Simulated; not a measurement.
Related calculations, starting from HfSeS (2H monolayer (Janus)).

The cell holds 3 atoms: 1 Hf, 1 S and 1 Se. Its edges and angles: a = 3.612 Å, b = 3.612 Å, c = 29.700 Å, α = 90.0°, β = 90.0°, γ = 120.0°. Vacuum lies along c.

```xyz
3
Lattice="3.6118 0.0000 0.0000 -1.8059 3.1279 0.0000 0.0000 0.0000 29.7000" Properties=species:S:1:pos:R:3
Hf    0.0000    2.0853   14.9664
S     1.8059    1.0426   16.4706
Se    1.8059    1.0426   13.2294
```

The structure was relaxed with PBE. The runs that relaxed it are not among those shown. Spin-orbit coupling is left out unless a run names it. PAW set soft_2, made with PBE.

G0W0 on PBE, 6×6×1 mesh, default PAW files, bands and screening cutoff raised together. Program: an electronic-structure code.

```tsv
run	1000 / bands	G0W0 gap (eV)
843 bands, 105 eV	1.186	1.971
231 bands, 42 eV	4.329	1.802
97 bands, 21 eV	10.31	1.782
```

**Question.** Fit the values against 1000 / bands by a straight line and predict the withheld run, 470 bands, 70 eV (1000 / bands = 2.128). How good is the prediction?

Least squares: the means are x = 5.275 and y = 1.852 eV; Σ(x − x̄)(y − ȳ) = -0.7895 and Σ(x − x̄)² = 42.96, so the slope is -0.01838.

G0W0: 1.949 −0.01838 x eV, with an r.m.s. residual of 0.048 eV. It predicts 1.910 eV; the run gave 1.895 eV, a miss of −0.015 eV, 8 % of the range of the series. The miss is well under the scatter of the fit, which is partly luck.

With all rows in place the slope between neighbours lies between -0.08019 and -0.003352, so the series is no line and its intercept is not to be trusted; the two rows nearest to it give 2.066 eV.

Limits: not at the basis limit; coarse mesh for a sheet; no spin-orbit coupling.

Wall times in the study that this comes from, which may hold more runs than are used here (G0W0, PBE, HfSeS, 3 atoms, k-mesh 6×6×1, cutoff 420 eV, contour deformation), all on 8 threads of Arm Neoverse V1, shared host:

| empty bands | screening cutoff | wall time |
| --- | --- | --- |
| 446 | 70 eV | 2.7 min |
| 207 | 42 eV | 39 s |
| 73 | 21 eV | 13 s |
| 819 | 105 eV | 13 min |

[Paths, hosts, dates, memory and timing lines, banners, echoed tables and standing remarks are left out of the program output.]

[Logs are printed without paths, hosts, clocks, repeated set-up lines and the standing remarks that a program may print on its own settings, such as how far it seeks lower states.]

[Runs of the session that timed out or met a known fault of the program may be left out.]

[Cells called generated may have been cut or substituted from an entry of the Crystallography Open Database or the Materials Project.]

[Hosts, paths, dates, database ids (printed as entryN), source tags and the programs' standing remarks are cut or masked in the printed files.]
